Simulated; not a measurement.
**(SrO)2(LiCl)2 [001] superlattice, started as rocksalt type: phonon inputs changed**

Aim: a phonon run on (SrO)2(LiCl)2 [001] superlattice, started as rocksalt type at the usual settings, then tests of other inputs against it.

Main program and level: unnamed code; DFT LDA, scalar-relativistic, plane waves, PAW.

Most raw output is cut from this account.

The structure was built from a prototype and need not be the compound's stable phase.

### 1. Set-up

The structure is tetragonal, space group P4/nmm (No. 129). The conventional cell has a = 3.539 Å, b = 3.539 Å, c = 10.317 Å, α = 90.00°, β = 90.00°, γ = 90.00°. Nearest to Cl lie 5 Li at 2.56 to 2.88 Å and 1 Sr at 2.75 Å. Nearest to Li lie 1 O at 2.14 Å and 5 Cl at 2.56 to 2.88 Å. O has 1 Li at 2.14 Å and 5 Sr at 2.50 to 2.54 Å nearest. Nearest to Sr lie 5 O at 2.50 to 2.54 Å and 1 Cl at 2.75 Å. Farther neighbours and most contacts between anions are not listed.

### 2. Linear response at the zone centre

The cell comes from relaxations at this level that are not shown. The zone centre is the only wavevector solved here; it holds the modes that light can see, as far as symmetry allows. The response to a homogeneous field gives the Born charges and the dielectric tensor, and its change with displacement the Raman tensors.

File input.yaml:

```yaml
crystal:
  lattice:
    - [2.5022983732, 2.5022983732, 0.0]
    - [-2.5022983732, 2.5022983732, 0.0]
    - [0.0, 0.0, 10.3171677558]
  atoms:
    - { symbol: Cl, position: [0.5, 0.5, 0.5115688079] }
    - { symbol: Cl, position: [0.0, 0.0, 0.7384311921] }
    - { symbol: Li, position: [0.0, 0.0, 0.4589302711] }
    - { symbol: Li, position: [0.5, 0.5, 0.7910697289] }
    - { symbol: O, position: [0.5, 0.5, -0.0013988028] }
    - { symbol: O, position: [0.0, 0.0, 0.2513988028] }
    - { symbol: Sr, position: [0.0, 0.0, 0.0050629087] }
    - { symbol: Sr, position: [0.5, 0.5, 0.2449370913] }
kpoints:
  mp_grid: { grid: [8, 8, 2] }
hamiltonian:
  xc: lda
scf:
  occupations: { method: fixed }
output:
  eigenvalues: true
phonons:
  method: dfpt
  dielectric: true
  rigid_motions: translations
  raman: true
```

Command:

```
> dft run input.yaml --threads 8 --pin off --max-ram 14336MiB --backend cpu --events-out ev --progress --plain --runs-dir out
```

The job ended after 33 s (8 threads of AMD EPYC 9R45 (Zen 5), shared host; peak memory 2.9 GiB; 3.5 min of CPU time).

A gap read on the k-mesh alone can miss the band edges.

This step gave:

- gap on the k-mesh: 3.547 eV
- volume per atom: 16.15 Å³
- sum-rule residual before enforcement: 1.30e-4 eV/Å²
- miss of the charge sum rule: 0.008599 e
- estimated error of the dielectric tensor: 0.01084
- estimated error of the Born charges: 0.01206 e
- point group: 4/mmm
- highest optical mode at the zone centre (no LO-TO term): 352.3 cm⁻¹
- lowest optical zone-centre mode: 69.83 cm⁻¹
- mean high-frequency dielectric constant: 3.501
- largest Born charge (third of the trace): 2.402 e
- mean static dielectric constant: 18.97
- top of the zone-centre spectrum with the field: 475.5 cm⁻¹

Without the LO-TO term. Patterns of degenerate modes are one choice out of their space. The modes at Γ (shares of kinetic energy by element, %):

| mode | frequency (cm⁻¹) | symmetry | Cl % | Li % | O % | Sr % |
| --- | --- | --- | --- | --- | --- | --- |
| 1 | 0.0 | acoustic | 24 | 5 | 11 | 60 |
| 2 | 0.0 | acoustic | 24 | 5 | 11 | 60 |
| 3 | 0.0 | acoustic | 24 | 5 | 11 | 60 |
| 4 | 69.8 | Eu | 74 | 0 | 1 | 25 |
| 5 | 69.8 | Eu | 74 | 0 | 1 | 25 |
| 6 | 92.5 | Eg | 19 | 6 | 9 | 65 |
| 7 | 92.5 | Eg | 19 | 6 | 9 | 65 |
| 8 | 114.5 | Eg | 78 | 0 | 1 | 21 |
| 9 | 114.5 | Eg | 78 | 0 | 1 | 21 |
| 10 | 137.4 | A2u | 0 | 73 | 27 | 0 |
| 11 | 138.9 | A1g | 37 | 13 | 3 | 47 |
| 12 | 209.8 | A1g | 15 | 41 | 7 | 38 |
| 13 | 216.4 | A2u | 71 | 0 | 0 | 29 |
| 14 | 222.0 | Eu | 2 | 64 | 22 | 11 |
| 15 | 222.0 | Eu | 2 | 64 | 22 | 11 |
| 16 | 225.1 | Eg | 2 | 69 | 18 | 11 |
| 17 | 225.1 | Eg | 2 | 69 | 18 | 11 |
| 18 | 277.9 | Eu | 0 | 31 | 65 | 4 |
| 19 | 277.9 | Eu | 0 | 31 | 65 | 4 |
| 20 | 283.1 | Eg | 0 | 25 | 72 | 3 |
| 21 | 283.1 | Eg | 0 | 25 | 72 | 3 |
| 22 | 290.8 | A1g | 29 | 35 | 36 | 0 |
| 23 | 339.7 | A1g | 19 | 12 | 54 | 15 |
| 24 | 352.3 | A2u | 5 | 22 | 62 | 11 |

Displacements in mode 4 (69.8 cm⁻¹), the largest set to 1:
```
Cl1  0.13  1.00  0.00
Cl2  0.13  1.00  0.00
Li3  0.00  0.03  0.00
Li4  0.00  0.03  0.00
O5  -0.02 -0.19  0.00
O6  -0.02 -0.19  0.00
Sr7 -0.05 -0.37  0.00
Sr8 -0.05 -0.37  0.00
```

Displacements in mode 18 (277.9 cm⁻¹), the largest set to 1:
```
Cl1  0.00  0.00  0.00
Cl2  0.00  0.00  0.00
Li3 -0.04 -1.00  0.00
Li4 -0.04 -1.00  0.00
O5   0.04  0.96  0.00
O6   0.04  0.96  0.00
Sr7  0.00 -0.10  0.00
Sr8  0.00 -0.10  0.00
```

Before it was imposed, the acoustic sum rule was missed by 1.3e-4 eV/Å² and the charge sum rule by 0.0086 e. Small misses are needed for a sound result but don't prove that mesh and cutoff are converged. The lowest optical mode is real, 69.8 cm⁻¹.

### 3. Test: looser force threshold

The change under test: looser force threshold. Small displacements give small forces, which a loose threshold can swamp. Against the base run the input also has finite displacements, to which this key belongs, in place of linear response, in the unit cell, no field response, no Raman tensors and a cap on SCF iterations.

Edit input.yaml of step 2 so:

```diff
@@ -20,2 +20,3 @@
   occupations: { method: fixed }
+  max_iter: 90
 output:
@@ -23,5 +24,5 @@
 phonons:
-  method: dfpt
-  dielectric: true
-  rigid_motions: translations
-  raman: true
+  method: fd
+  supercell: [1, 1, 1]
+  dr2_threshold: 0.0001
+  amplitude: 0.002
```

Run time: 3 s. Hardware: 8 threads; peak memory 0.67 GiB.

The run finished. A setting was moved off its sound value on purpose, so it serves as a test and not as the result.

The fault put into the input: a force threshold too loose for the displacement.

### 4. Test: symmetry off

The change under test: symmetry off. The result should not change, only the cost. Against the base run the input also has no field response and no Raman tensors.

Edit input.yaml of step 3 so:

```diff
@@ -14,2 +14,3 @@
     - { symbol: Sr, position: [0.5, 0.5, 0.2449370913] }
+  symmetry: { detect: false }
 kpoints:
@@ -20,3 +21,2 @@
   occupations: { method: fixed }
-  max_iter: 90
 output:
@@ -24,5 +24,2 @@
 phonons:
-  method: fd
-  supercell: [1, 1, 1]
-  dr2_threshold: 0.0001
-  amplitude: 0.002
+  method: dfpt
```

Wall time 28 s (8 threads); peak memory 1.3 GiB; 3.1 min of CPU time.

This step gave:

```
sum-rule residual before enforcement : 1.75e-4 eV/Å²
```

Without the LO-TO term. Patterns of degenerate modes are one choice out of their space. The modes at Γ (shares of kinetic energy by element, %):

(Unchanged from step 2.)

With symmetry off the modes at Γ move by less than 0.1 cm⁻¹.

### 5. Summary of results

| Quantity | Value |
| --- | --- |
| highest optical mode at the zone centre (no LO-TO term), base | 352 cm⁻¹ |
| lowest optical zone-centre mode, base | 69.8 cm⁻¹ |
| highest optical mode at the zone centre (no LO-TO term), symmetry off | 352 cm⁻¹ |
| lowest optical zone-centre mode, symmetry off | 69.8 cm⁻¹ |

In words: Of the tests that ran, the largest move (25.9 cm⁻¹) comes with looser force threshold. With finite displacements and looser force threshold in place of linear response, the modes at Γ move by up to 25.9 cm⁻¹, and the result is not to be trusted. With symmetry off the modes at Γ move by less than 0.1 cm⁻¹. The starting cell was built on a prototype and not taken from a measurement, so the phase need not exist. These are harmonic frequencies at zero temperature: anharmonic shifts, linewidths and thermal expansion are left out.

[Logs are printed without paths, hosts, clocks, repeated set-up lines and the standing remarks that a program may print on its own settings, such as how far it seeks lower states.]

[Hosts, paths, dates, database ids (printed as entryN), source tags and the programs' standing remarks are cut or masked in the printed files.]
